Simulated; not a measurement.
# Calculated records

### Ca2Zn2As2O, from a guessed structure to a relaxed one

Symmetry: I4/mmm, No. 139, tetragonal system. The conventional cell has a = 4.269 Å, b = 4.269 Å, c = 14.679 Å, α = 90.00°, β = 90.00°, γ = 90.00°. As has 4 Zn at 2.84 Å and 5 Ca at 3.06 to 3.11 Å nearest. Zn has 2 O at 2.13 Å and 4 As at 2.84 Å nearest. Nearest to Ca lie 1 O at 2.36 Å and 5 As at 3.06 to 3.11 Å. Nearest to O lie 4 Zn at 2.13 Å and 2 Ca at 2.36 Å. Farther neighbours and most contacts between anions are not listed.

- method: DFT, PBE, plane-wave PAW, files of the set soft_1, scalar-relativistic, no spin, cell and ions relaxed at zero pressure; PAW set soft_1 (and 1 further level or step)
- program: unnamed code
- settings of one run: cutoff 420 eV, 9×9×9 k-mesh, Fermi-Dirac occupations, smearing width 0.05 eV, PAW set soft 1
- cost: 2 runs, 87 s in all on 4 threads of Arm Neoverse V1, shared host (the runs of this entry)
- notes: Bands cross the Fermi level, so it is a metal or semimetal at this level. Semilocal functionals can close a small real gap, so this isn’t settled for compounds with anions.
- space group, relaxed: I4/mmm
- conventional cell: a = 4.269, b = 4.269, c = 14.679 Å; α = 90.0°, β = 90.0°, γ = 90.0°
- volume per atom: 19.10 Å³ (guess 17.68)

Ca2Zn2As2O relaxes to I4/mmm with a = 4.269, b = 4.269 and c = 14.679 Å. The guessed volume was 7 % too small.

[Hosts, paths, dates, database ids (printed as entryN), source tags and the programs' standing remarks are cut or masked in the printed files.]
